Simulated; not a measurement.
**Scatterers in a linear Zn chain**

Which defect blocks the current most, and in which spin?

Method: DFT PBE, plane waves, PAW; relaxation of a chain's period, in the first sound run; inputs show where later runs differ.

### 1. Starting point

The cell holds 1 atom: 1 Zn. Cell: a = 7.500 Å, b = 7.500 Å, c = 2.269 Å, α = 90.0°, β = 90.0°, γ = 90.0°. Vacuum lies along a and b. The structure's axis is c.

### 2. The relaxed wire

Band widths follow the bond lengths, so the chain is relaxed first. The atoms and the third cell vector are free; the box across stays fixed as vacuum. Moments are seeded so that a magnetic state can form if it lies lower. A Fermi-Dirac smearing is set since the result may be a metal. The pressure printed is a third of the stress's trace over the whole box, vacuum included; only the stress along the axis is relaxed.

File input.yaml:

```yaml
crystal:
  lattice:
    - [7.5, 0.0, 0.0]
    - [0.0, 7.5, 0.0]
    - [0.0, 0.0, 2.2692]
  atoms:
    - { symbol: Zn, position: [0.5, 0.5, 0.0], spin: 0.5 }
magnetization:
  spin_polarized: true
kpoints:
  mp_grid: { grid: [1, 1, 36] }
scf:
  occupations: { method: fermi_dirac, width: 0.05 }
hamiltonian:
  xc: pbe
relax:
  cell: { fix: [a, b, alpha, beta, gamma] }
  max_steps: 60
```

Launch:

```bash
dft run input.yaml --threads 4 --pin off --max-ram 8192MiB --backend cpu --events-out ev --progress --plain --runs-dir out
```

Numbers of over 12 decimals in the logs are rounded to 6 here.

The log of the run:

```text
Engine: dft, aarch64-unknown-linux-gnu
Pseudopotentials: kind: paw
Pseudopotential: Zn, paw, valence charge 12, recommended cutoff 420 eV (normal), Zn.paw
Functional definition: PBE
  parameter kappa = 0.804
  parameter beta = 0.066725
  exchange = pbe_x(kappa = kappa, mu = beta*pi^2/3)
  correlation = pbe_c(beta = beta)
Crystal: 1 atoms, lattice volume = 127.643 Å³
Basis set: ecut = 420 eV, 2511 PW (Γ), exchange–correlation on 108×108×32 points (8 copies of the dense FFT grid, shifted against one another)
Bands: 11, of which v1, the nominal top of the filled ones, is band 6 counted from 1 (5 counted from 0)
Symmetry: 16 space group operations
Space group: P4/mmm (ITA 123), of the structure as read, at distance tolerance 5.0e-5 Å
Magnetic group: BNS 123.339 (UNI 999), of the structure as read, at distance tolerance 5.0e-5 Å
k-points: 19 of 36
Non-local potential: Zn, projectors of the file, l = 0: 2, l = 1: 2, l = 2: 3, l = 3: 1
PAW form: soft (Blöchl's): semilocal exchange-correlation on the pseudo side does not see the compensation charge
PAW one-centre angular grid: Zn, 590 points (default); XC on 64 Gauss nodes
Initial density: superposition of atomic densities (neutral atoms: chi_scale 0, normalization atom)
Starting moments: Σ|m| = 0.5 μB on 1 of 1 site
Initial wavefunctions: pseudopotential atomic-orbital guess
Functional: x = pbe(κ = 0.804, μ = 0.219515), c = pbe(β = 0.066725)
iter 1 solved again at ethr=1.92e-3 eV; its pass at ethr=3.10e-3 eV (dr2=2.30e-1 eV) is discarded
SCF iter   1: F=—  HF=-3317.908276 eV  |F-HF|=—  |Δ(HF+E_count)|=         —  Δρ=2.50e-2 (↑2.50e-2 ↓1.61e-2)  dr2=2.36e-1  dr2_m=4.51e-1  M=0.122 μB ∫|m|=0.122 μB  β_m=0.30  ethr=1.92e-3  ⟨swp⟩=1.0  Hψ=3357  notcnv=0
preconditioner: auto → LDOS  [metal: Δε(μ)=0.028 eV  Ē_g=11.253 eV  σ=0.050 eV  W_gap=0.14  n_scr=12 (ndim 8)  ℏωp=11.4 eV  f_vac=0.694  D(μ)=1.62/eV (n_scr^D=8)]
spin=Collinear: LDOS preconditioning applied to the charge; magnetization (m = ρ↑ − ρ↓) channel mixes plain (no charge-response kernel on spin).
SCF iter   2: F=—  HF=-3317.892221 eV  |F-HF|=—  |Δ(HF+E_count)|=   1.61e-2  Δρ=1.58e-2 (↑1.58e-2 ↓1.36e-2)  dr2=1.17e-1  dr2_m=2.30e-1  M=0.120 μB ∫|m|=0.120 μB  β_m=0.30  ethr=1.92e-3  ⟨swp⟩=2.6  Hψ=667  notcnv=0
SCF iter   3: F=—  HF=-3317.880699 eV  |F-HF|=—  |Δ(HF+E_count)|=   1.15e-2  Δρ=1.06e-2 (↑1.06e-2 ↓1.02e-2)  dr2=3.47e-2  dr2_m=1.18e-1  M=0.118 μB ∫|m|=0.118 μB  β_m=0.30  ethr=9.76e-4  ⟨swp⟩=2.0  Hψ=788  notcnv=0  defer=11
SCF iter   4: F=—  HF=-3317.883821 eV  |F-HF|=—  |Δ(HF+E_count)|=   3.12e-3  Δρ=7.71e-3 (↑7.00e-3 ↓7.71e-3)  dr2=4.25e-3  dr2_m=6.05e-2  M=0.110 μB ∫|m|=0.110 μB  β_m=0.30  ethr=2.89e-4  ⟨swp⟩=2.0  Hψ=565  notcnv=0  defer=20
SCF iter   5: F=—  HF=-3317.896398 eV  |F-HF|=—  |Δ(HF+E_count)|=   1.26e-2  Δρ=5.25e-3 (↑5.25e-3 ↓5.03e-3)  dr2=3.09e-4  dr2_m=3.09e-2  M=0.109 μB ∫|m|=0.109 μB  β_m=0.30  ethr=3.54e-5  ⟨swp⟩=2.2  Hψ=792  notcnv=0  defer=20
SCF iter   6: F=—  HF=-3317.898005 eV  |F-HF|=—  |Δ(HF+E_count)|=   1.61e-3  Δρ=3.73e-3 (↑3.73e-3 ↓3.62e-3)  dr2=1.37e-4  dr2_m=1.57e-2  M=0.110 μB ∫|m|=0.110 μB  β_m=0.30  ethr=2.58e-6  ⟨swp⟩=2.0  Hψ=666  notcnv=0  defer=20
SCF iter   7: F=—  HF=-3317.898944 eV  |F-HF|=—  |Δ(HF+E_count)|=   9.39e-4  Δρ=2.63e-3 (↑2.62e-3 ↓2.63e-3)  dr2=2.23e-5  dr2_m=8.05e-3  M=0.111 μB ∫|m|=0.112 μB  β_m=0.30  ethr=1.14e-6  ⟨swp⟩=2.9  Hψ=754  notcnv=0  defer=20
SCF iter   8: F=—  HF=-3317.899375 eV  |F-HF|=—  |Δ(HF+E_count)|=   4.31e-4  Δρ=1.89e-3 (↑1.86e-3 ↓1.89e-3)  dr2=1.32e-6  dr2_m=4.13e-3  M=0.113 μB ∫|m|=0.114 μB  β_m=0.30  ethr=1.86e-7  ⟨swp⟩=2.2  Hψ=642  notcnv=0  defer=20
Mixer restart at iter 8: flushing history
spin-set hold released at iteration 8 (site moments contracting): the magnetisation degrees of freedom join the quasi-Newton model from the next iteration; the mixer history was flushed
SCF iter   9: F=—  HF=-3317.899610 eV  |F-HF|=—  |Δ(HF+E_count)|=   2.36e-4  Δρ=1.36e-3 (↑1.34e-3 ↓1.36e-3)  dr2=8.14e-7  dr2_m=2.12e-3  M=0.115 μB ∫|m|=0.117 μB  β_m=0.65  ethr=1.10e-8  ⟨swp⟩=2.1  Hψ=646  notcnv=0  defer=20
SCF iter  10: F=—  HF=-3317.899916 eV  |F-HF|=—  |Δ(HF+E_count)|=   3.06e-4  Δρ=5.31e-5 (↑5.14e-5 ↓5.31e-5)  dr2=2.40e-7  dr2_m=3.13e-6  M=0.123 μB ∫|m|=0.128 μB  β_m=0.82  ethr=6.79e-9  ⟨swp⟩=3.5  Hψ=936  notcnv=0  defer=20
SCF iter  11: F=—  HF=-3317.899912 eV  |F-HF|=—  |Δ(HF+E_count)|=   3.94e-6  Δρ=4.13e-5 (↑4.13e-5 ↓3.86e-5)  dr2=1.54e-7  dr2_m=1.84e-6  M=0.127 μB ∫|m|=0.133 μB  β_m=0.91  ethr=8.33e-10  ⟨swp⟩=5.2  Hψ=1414  notcnv=0
SCF iter  12: F=—  HF=-3317.899936 eV  |F-HF|=—  |Δ(HF+E_count)|=   2.39e-5  Δρ=3.59e-5 (↑2.26e-5 ↓3.59e-5)  dr2=1.84e-6  dr2_m=2.97e-7  M=0.133 μB ∫|m|=0.139 μB  β_m=0.73  ethr=8.33e-10  ⟨swp⟩=5.2  Hψ=1485  notcnv=0
SCF iter  13: F=—  HF=-3317.899938 eV  |F-HF|=—  |Δ(HF+E_count)|=   1.89e-6  Δρ=1.23e-5 (↑1.23e-5 ↓6.77e-6)  dr2=1.12e-7  dr2_m=6.81e-8  M=0.135 μB ∫|m|=0.141 μB  β_m=0.78  ethr=1.29e-9  ⟨swp⟩=2.7  Hψ=735  notcnv=0  defer=20
SCF iter  14: F=—  HF=-3317.899938 eV  |F-HF|=—  |Δ(HF+E_count)|=   6.05e-7  Δρ=2.35e-6 (↑2.35e-6 ↓1.61e-6)  dr2=2.33e-9  dr2_m=3.67e-9  M=0.136 μB ∫|m|=0.142 μB  β_m=0.89  ethr=8.33e-10  ⟨swp⟩=4.1  Hψ=1254  notcnv=0
SCF iter  15: F=-3317.899938 eV  HF=-3317.899938 eV  |F-HF|=3.23e-10  |Δ(HF+E_count)|=   4.03e-8  Δρ=1.93e-7 (↑1.93e-7 ↓1.28e-7)  dr2=1.08e-10  dr2_m=1.11e-11  M=0.136 μB ∫|m|=0.142 μB  ethr=1.94e-11  ⟨swp⟩=3.8  Hψ=1105  notcnv=0
SCF 1 converged in 15 iterations: F = -3317.899938 eV  dr2 = 1.08e-10
  greatest PAW one-centre occupation: 0.986 electrons in one spin orbital (limit 2), on the Zn atom at site 0 (counted from 0), in its partial waves of l = 2
relax step   1: F+E_penalty+E_count = -3317.89993824 eV  Δ(F+E_penalty+E_count) = +0.000e0 eV  max|allowed force component| = 0.000e0 eV/Å  Δτ_max = 0.0000 Å  P = +1.362 GPa  Ω = 127.643 Å³  fix = [a, b, alpha, beta, gamma]  reactions: a -0.005, b -0.005 GPa  (15 SCF iters, dr2 threshold 1.00e-7 eV, accepted)
Crystal: 1 atoms, lattice volume = 131.787 Å³
Basis set: ecut = 420 eV, 2551 PW (Γ), exchange–correlation on 108×108×32 points (8 copies of the dense FFT grid, shifted against one another)
Initial density: handed on by an earlier stage of this run
Starting moments: Σ|m| = 0.5 μB on 1 of 1 site; this step starts from the density that it was given
Initial wavefunctions: those handed on with the density
iter 1 solved again at ethr=2.34e-5 eV; its pass at ethr=3.10e-3 eV (dr2=2.80e-3 eV) is discarded
[...]
relax step   5: F+E_penalty+E_count = -3318.07358498 eV  Δ(F+E_penalty+E_count) = -1.214e-3 eV  max|allowed force component| = 0.000e0 eV/Å  Δτ_max = 0.0000 Å  P = -0.042 GPa  Ω = 143.704 Å³  energy of the carried Pulay correction = -8.975e-4 eV  fix = [a, b, alpha, beta, gamma]  reactions: a -0.091, b -0.091 GPa  (8 SCF iters, dr2 threshold 1.00e-7 eV, accepted)
[...]
relax step   6: F+E_penalty+E_count = -3318.07363625 eV  Δ(F+E_penalty+E_count) = -5.127e-5 eV  max|allowed force component| = 0.000e0 eV/Å  Δτ_max = 0.0000 Å  P = -0.060 GPa  Ω = 144.091 Å³  energy of the carried Pulay correction = -9.177e-4 eV  fix = [a, b, alpha, beta, gamma]  reactions: a -0.092, b -0.092 GPa  (8 SCF iters, dr2 threshold 7.85e-9 eV, accepted)
[...]
relax step   7: F+E_penalty+E_count = -3318.07560611 eV  Δ(F+E_penalty+E_count) = -1.970e-3 eV  max|allowed force component| = 0.000e0 eV/Å  Δτ_max = 0.0000 Å  P = -0.040 GPa  Ω = 144.091 Å³  fix = [a, b, alpha, beta, gamma]  reactions: a -0.087, b -0.087 GPa  stress off target by 5.40e-2 GPa on what of the cell is left free  SCF on the basis re-selected at this cell (its energy is not comparable with the rows above)  (11 SCF iters)
[...]
relax step   8: F+E_penalty+E_count = -3318.07566238 eV  Δ(F+E_penalty+E_count) = -5.626e-5 eV  max|allowed force component| = 0.000e0 eV/Å  Δτ_max = 0.0000 Å  P = -0.057 GPa  Ω = 144.488 Å³  energy of the carried Pulay correction = -1.917e-5 eV  fix = [a, b, alpha, beta, gamma]  reactions: a -0.088, b -0.088 GPa  (7 SCF iters, dr2 threshold 7.29e-9 eV, accepted)
iter 1 solved again at ethr=3.44e-6 eV; its pass at ethr=3.10e-3 eV (dr2=4.13e-4 eV) is discarded
SCF iter   1: F=—  HF=-3318.075306 eV  |F-HF|=—  |Δ(HF+E_count)|=         —  Δρ=2.46e-5 (↑2.46e-5 ↓2.46e-5)  dr2=3.96e-7  dr2_m=1.09e-11  M=-0.000 μB ∫|m|=0.000 μB  β_m=0.30  ethr=3.44e-6  ⟨swp⟩=2.1  Hψ=3518  notcnv=0
eigensolver tolerance schedule: the retry pair's looser diagonalisation over-reported the residual by 1040.82 of it (diagonalisation noise at an unbounded share of the residual, at the tolerance the schedule requests for it); recorded, not acted on — ethr = c·dr2/N_el stays at c = 1.0e-1
preconditioner: auto → none  [insulator: Δε(μ)=0.162 eV  Ē_g=10.528 eV  σ=0.050 eV  W_gap=0.57  n_scr=12 (ndim 8)  ℏωp=10.7 eV  f_vac=0.707  D(μ)=0.64/eV (n_scr^D=4)  ε∞_Penn≈2.0]
SCF iter   2: F=—  HF=-3318.075473 eV  |F-HF|=—  |Δ(HF+E_count)|=   1.67e-4  Δρ=1.75e-5 (↑1.75e-5 ↓1.75e-5)  dr2=8.79e-8  dr2_m=8.05e-12  M=-0.000 μB ∫|m|=0.000 μB  β_m=0.35  ethr=3.30e-9  ⟨swp⟩=2.1  Hψ=675  notcnv=0
SCF iter   3: F=—  HF=-3318.075563 eV  |F-HF|=—  |Δ(HF+E_count)|=   9.01e-5  Δρ=1.10e-5 (↑1.10e-5 ↓1.10e-5)  dr2=3.03e-8  dr2_m=5.41e-12  M=-0.000 μB ∫|m|=0.000 μB  β_m=0.43  ethr=7.32e-10  ⟨swp⟩=2.9  Hψ=823  notcnv=0
SCF iter   4: F=—  HF=-3318.075616 eV  |F-HF|=—  |Δ(HF+E_count)|=   5.30e-5  Δρ=6.09e-6 (↑6.09e-6 ↓6.08e-6)  dr2=2.85e-8  dr2_m=3.25e-12  M=-0.000 μB ∫|m|=0.000 μB  β_m=0.71  ethr=2.52e-10  ⟨swp⟩=3.2  Hψ=844  notcnv=0
SCF iter   5: F=—  HF=-3318.075660 eV  |F-HF|=—  |Δ(HF+E_count)|=   4.39e-5  Δρ=1.43e-6 (↑1.43e-6 ↓1.43e-6)  dr2=5.02e-9  dr2_m=1.03e-12  M=-0.000 μB ∫|m|=0.000 μB  β_m=0.86  ethr=2.37e-10  ⟨swp⟩=3.1  Hψ=865  notcnv=0
SCF iter   6: F=—  HF=-3318.075673 eV  |F-HF|=—  |Δ(HF+E_count)|=   1.31e-5  Δρ=9.35e-8 (↑8.87e-8 ↓9.35e-8)  dr2=1.55e-10  dr2_m=1.78e-13  M=-0.000 μB ∫|m|=0.000 μB  β_m=0.85  ethr=4.18e-11  ⟨swp⟩=3.0  Hψ=682  notcnv=0
SCF iter   7: F=—  HF=-3318.075683 eV  |F-HF|=—  |Δ(HF+E_count)|=   9.67e-6  Δρ=1.31e-7 (↑1.25e-7 ↓1.31e-7)  dr2=2.01e-10  dr2_m=6.87e-14  M=-0.000 μB ∫|m|=0.000 μB  β_m=0.85  ethr=1.29e-12  ⟨swp⟩=3.7  Hψ=932  notcnv=0
SCF iter   8: F=—  HF=-3318.075683 eV  |F-HF|=—  |Δ(HF+E_count)|=   4.13e-9  Δρ=7.49e-8 (↑7.01e-8 ↓7.49e-8)  dr2=6.87e-11  dr2_m=4.12e-14  M=-0.000 μB ∫|m|=0.000 μB  β_m=0.93  ethr=1.29e-12  ⟨swp⟩=2.0  Hψ=476  notcnv=0
SCF iter   9: F=-3318.075683 eV  HF=-3318.075683 eV  |F-HF|=7.37e-11  |Δ(HF+E_count)|=   1.61e-9  Δρ=1.43e-8 (↑1.27e-8 ↓1.43e-8)  dr2=1.24e-12  dr2_m=7.88e-15  M=-0.000 μB ∫|m|=0.000 μB  ethr=1.00e-12  ⟨swp⟩=3.6  Hψ=1556  notcnv=0
the starting moments were not kept: the SCF closed with an absolute magnetisation of 2.0e-7 μB, where they sum to 0.5 μB in size (1 site). That is at most 0.1 of that sum. Measured as dr2_m measures the in/out step, that magnetisation stands 8.5e-15 eV from none, at or under the dr2_threshold of 1.0e-11 eV: it is no larger than a step whose dr2_m would equal this threshold.
SCF 9 converged in 9 iterations: F = -3318.075683 eV  dr2 = 1.24e-12
relax step   9: F+E_penalty+E_count = -3318.07568292 eV  Δ(F+E_penalty+E_count) = -2.054e-5 eV  max|allowed force component| = 0.000e0 eV/Å  Δτ_max = 0.0000 Å  P = -0.057 GPa  Ω = 144.488 Å³  fix = [a, b, alpha, beta, gamma]  reactions: a -0.089, b -0.089 GPa  stress off target by 6.93e-3 GPa on what of the cell is left free  SCF on the basis re-selected at this cell (its energy is not comparable with the rows above)  (9 SCF iters)
basis re-selected at this cell: Δ(F+E_penalty+E_count) = -2.054e-5 eV, ΔP = -0.000 GPa vs the last step (what re-selecting the basis moved, of the pressure what is left beyond the Pulay correction that the steps carried, after the strain that the cell walked since its last selection, with what the two solves' SCF thresholds leave and, on support functions, any second-order correction that the steps lacked; it is no measure of the basis error at this ecutwfc). This SCF's stress stands 6.93e-3 GPa from its target on what of the cell is left free (relax.cell.stress_tol is 5.00e-2 GPa) and its largest allowed force component is 0.00e0 eV/Å (relax.f_tol is 1.00e-2 eV/Å): [rest of the remark cut]
SCF converged after 9 iterations
Magnetization: -0.0000 μB (6.0000 up, 6.0000 down)
Absolute magnetization: 0.0000 μB (∫|ρ↑−ρ↓|, with the PAW one-centre terms)
Spin contamination: 0.0000 ħ² per cell (⟨S²⟩ above its minimum at these occupations)
Per-site moments (μB) at R_I (Å): [(-3.3972955896635195e-8, 1.059575)]
Free energy (F): -3318.075683 eV
Harris-Foulkes:  -3318.075683 eV  (|F-HF|=7.37e-11)
Internal energy: -3318.069598 eV  (E = F + TS)
E sigma→0 (E₀):  -3318.072640 eV
Entropy (-TS):   -0.006085 eV (-6.085 meV/atom)
Fermi energy:    -0.931784 eV
--- Per-component energies (eV) ---
  E_band       = -95.749549
  E_kinetic    = 129.577629
  E_local      = -3228.479034  (includes V_loc(G=0)·N_el)
  E_nonlocal   = 611.260570
  E_hartree    = 1417.008850
  E_xc         = -135.765168
  E_vxc        = -49.670923  (∫ρ·V_xc dr)
  E_paw        = -1825.140820  (= ΣΔE_a)
  E_vpaw       = -392.455179  (= ΣTr[D̂ρ^β])
  E_aug_tail   = -0.000365  (compensation charges beyond the density's cutoff)
  E_ewald      = -286.531260
  E_smearing   = -0.006085  (= −TS)
  E_closure    = 0.000000  (closes the sum)
  Σ components = -3318.075683   (vs F -3318.075683, Δ=0.00e0)
--- Forces (eV/Å), atoms counted from 1 ---
  atom   1  Zn     0.00000000    -0.00000000     0.00000000
  max |Σ_I F_I| component: 4.42e-29 eV/Å
--- Stress (GPa, compression-positive) ---
       -0.088553       0.000000       0.000000
        0.000000      -0.088553       0.000000
        0.000000       0.000000       0.006930
  P = ⅓ Tr σ = -0.0567 GPa (-0.567 kbar)
--- Relaxed structure (7 steps of the walk, 7 accepted, 2 SCFs on fresh bases) ---
  F+E_penalty+E_count = -3318.07568292 eV   max|allowed force component| = 0.000e0 eV/Å   (the final SCF, on the basis selected at the relaxed cell)
  cell:  # Å, volume = 144.4876 Å³
    - [7.5, 0.0, 0.0]
    - [0.0, 7.5, 0.0]
    - [0.0, 0.0, 2.568668]
  atoms:
    - { symbol: Zn, position: [0.5, 0.5, 0.0] }
```

The job ended after 10 s (4 threads of Arm Neoverse V2, shared host; peak memory 0.41 GiB).

The steps of the relaxation:

```tsv
step	energy less that of the first step (eV)	largest force component (eV/Å)	pressure (GPa)	volume (Å³)
1	0.0000	0.0000	1.36	127.64
2	-0.0848	0.0000	0.85	131.79
3	-0.1555	0.0000	0.31	138.01
4	-0.1724	0.0000	0.03	142.35
5	-0.1736	0.0000	-0.04	143.70
6	-0.1737	0.0000	-0.06	144.09
7*	-0.1757	0.0000	-0.04	144.09
8	-0.1757	0.0000	-0.06	144.49
9*	-0.1757	0.0000	-0.06	144.49
```

Relaxation steps marked * repeat the geometry before them on a plane-wave basis chosen anew for their cell, so energy and pressure can jump there.

```tsv
cell as run	before	after	change
c (Å)	2.269	2.569	+13.2 %
```

Final coordinates:

```
Zn
1.0
     7.50000    0.00000    0.00000
     0.00000    7.50000    0.00000
     0.00000    0.00000    2.56867
Zn
1
Cartesian
  3.7500 3.7500 0.0000
```

This step gave:

| Property | Result |
| --- | --- |
| energy at zero smearing | -3318.0726 eV |
| cell length along the wire | 2.569 Å |

The cell's length comes to 2.569 Å with no moment. That is +13 % against the start, more than a small adjustment.

The cell grew by 13.2 % in its periodic edges.

### 3. The wire at its relaxed period

This step: DFT PBE, plane waves, PAW; channels and complex bands of a perfect chain.

At the relaxed period the Bloch states of the perfect chain are found at each energy: those that move forward count the open channels, and those that decay describe how a disturbance dies away inside the wire itself. An energy step of 0.035 eV is under the 0.039 eV that the program asks for its thermal average at 300 K.

File input.yaml:

```yaml
crystal:
  lattice:
    - [7.5, 0.0, 0.0]
    - [0.0, 7.5, 0.0]
    - [0.0, 0.0, 2.5686676467]
  atoms:
    - { symbol: Zn, position: [0.5, 0.5, 0.0] }
kpoints:
  mp_grid: { grid: [1, 1, 32] }
scf:
  occupations: { method: fermi_dirac, width: 0.05 }
hamiltonian:
  xc: pbe
output:
  transmission:
    e_range: [-2, 2]
    de: 0.035
    kmesh: [1, 1]
    reduced_basis: true
    leads: [[0, 0]]
```

The log of the run:

```text
[...]
Crystal: 1 atoms, lattice volume = 144.488 Å³
Basis set: ecut = 420 eV, 2849 PW (Γ)
Bands: 10, of which v1, the nominal top of the filled ones, is band 6 counted from 1 (5 counted from 0)
Symmetry: 16 space group operations
[...]
k-points: 17 of 32
[...]
SCF iter   1: F=—  HF=-3318.082047 eV  |F-HF|=—  |Δ(HF+E_count)|=         —  Δρ=3.04e-3  dr2=2.24e-2  ethr=1.77e-3  ⟨swp⟩=6.1  Hψ=1076  notcnv=0
[...]
SCF iter   7: F=-3318.075556 eV  HF=-3318.075556 eV  |F-HF|=2.68e-10  |Δ(HF+E_count)|=   3.21e-7  Δρ=1.31e-6  dr2=2.77e-9  ethr=8.33e-10  ⟨swp⟩=3.6  Hψ=648  notcnv=0
SCF 1 converged in 7 iterations: F = -3318.075556 eV  dr2 = 2.77e-9
[...]
transmission: 4 of 24 steps passed
transmission: 8 of 24 steps passed
[...]
transmission: 24 of 24 steps passed
Second SCF, for the conductance: iteration 1, dr2 4.293e-4 eV
Second SCF, for the conductance: iteration 2, dr2 4.032e-5 eV
Second SCF, for the conductance: iteration 3, dr2 1.050e-5 eV
Second SCF, for the conductance: iteration 4, dr2 2.295e-7 eV
Second SCF, for the conductance: iteration 5, dr2 2.336e-9 eV
transmission: 4 of 24 steps passed
transmission: 8 of 24 steps passed
[...]
transmission: 24 of 24 steps passed
SCF converged after 7 iterations
Free energy (F): -3318.075556 eV
[...]
Internal energy: -3318.069084 eV  (E = F + TS)
E sigma→0 (E₀):  -3318.072320 eV
Entropy (-TS):   -0.006473 eV (-6.473 meV/atom)
Fermi energy:    -0.929978 eV
[...]
--- Band table (eV; the first three rows and the last of 17) ---
[...]
--- Transmission ---
  basis      : 497 plane waves across, 4 finite elements along
  points     : 1, standing for a mesh of 1 x 1
  filling    : by a second SCF (5 iterations) under fermi_dirac of width 0.025852 eV on a mesh of 1 x 1 x 146, whose Fermi level is -0.882989 eV
  energies   : 115 from -2.000000 to 1.990000 eV about the Fermi level, 0.035000 eV apart; the leads are filled to 0.000000 eV, and channels, transmission and decay are at -0.005000 eV
  crystal 0  : Zn1, at the sites [0, 0], period 2.5687 Å: whole cells are its period
    offset         : up to 0.0000 Å between an atom of the period and one for which it stands
    filled         : 0.0 meV over the level at which it is neutral
    channels       : 0.000000e0 a spin
    conductance    : 2.8711e13 S/m² at 300 K; may be off by some 0.3 % by where its bands' edges are placed, 0.1 % from the distance to neutral
    slowest decay  : 0.0150 /Å at (0.0000, 0.0000)
```

Run time: 23 s. Hardware: 4 threads; peak memory 0.49 GiB; 78 s of CPU time.

Reading the cycles: dr2 is the Hartree energy of the density residual (eV), the measure of convergence; HF is the Harris–Foulkes estimate of the energy, which meets the free energy F at convergence.

Numbers from this step:

```yaml
energy_at_zero_smearing: -3318.0723 eV
channels_at_the_energy_nearest_the_fermi_level_one_spin: 0
conductance_of_the_lead_as_this_run_defines_it: 0.2084 G₀
slowest_decay_in_the_lead_at_the_energy_nearest_the_fermi_level: 0.015 Å⁻¹
band_gap: 0.1636 eV
```

Table of open channels of the lead, one spin by energy, zero at the Fermi level:

```tsv
energy (eV)	open channels of the lead, one spin
-2.00	1
-1.90	1
-1.79	1
-1.69	1
-1.58	1
-1.48	1
-1.37	1
-1.23	1
-1.12	1
-1.02	1
-0.92	1
-0.81	1
-0.70	1
-0.60	1
-0.49	1
-0.39	1
-0.28	1
-0.18	1
-0.07	1
-0.01	0
0.07	0
0.17	2
0.28	2
0.38	2
0.48	2
0.59	2
0.69	3
0.80	3
0.91	3
1.01	3
1.11	3
1.22	3
1.36	3
1.47	3
1.57	3
1.68	3
1.78	4
1.89	4
1.99	4
```

The slowest values at each energy, most degenerate partners merged, listed up to 1.5 1/Å. The Im kz of the slowest decaying states by energy, zero at the Fermi level:

```tsv
energy (eV)	decay 1 (Å⁻¹)	decay 2 (Å⁻¹)	decay 3 (Å⁻¹)	decay 4 (Å⁻¹)
-2.0000	0.662	1.01	1.17	1.30
-1.7550	0.626	0.977	1.14	1.28
-1.5100	0.588	0.942	1.12	1.26
-1.2650	0.544	0.906	1.09	1.24
-0.9850	0.489	0.862	1.05	1.21
-0.7400	0.433	0.823	1.02	1.19
-0.4950	0.366	0.781	0.985	1.17
-0.2500	0.283	0.737	0.951	1.14
-0.0050	0.0150	0.159	0.690	0.916
0.2400	0.0327	0.640	0.879	1.09
0.4850	0.0262	0.586	0.841	1.07
0.7650	0.517	0.795	1.03	1.08
1.0100	0.449	0.753	1.00	1.05
1.2550	0.368	0.708	0.975	1.01
1.5000	0.264	0.660	0.944	0.981
1.7450	0.0599	0.609	0.911	0.946
```

By hand: the program gives 2.8711 × 10^13 S/m² over the cell's cross-section of 56.25 Å² = 5.625 × 10^-19 m², so one cell conducts 1.615 × 10^-5 S. Divided by G0 = 2e²/h = 7.748 × 10^-5 S this is 0.208 G0, a resistance of 61.9 kΩ.

At the computed energy nearest the Fermi level there are 0 channels a spin, and the thermal average gives 0.208 G₀; the gap is 0.16 eV.

(Part 1 of 4 ends here.)

[Logs are printed without paths, hosts, clocks, repeated set-up lines and the standing remarks that a program may print on its own settings, such as how far it seeks lower states.]

[Hosts, paths, dates, database ids (printed as entryN), source tags and the programs' standing remarks are cut or masked in the printed files.]
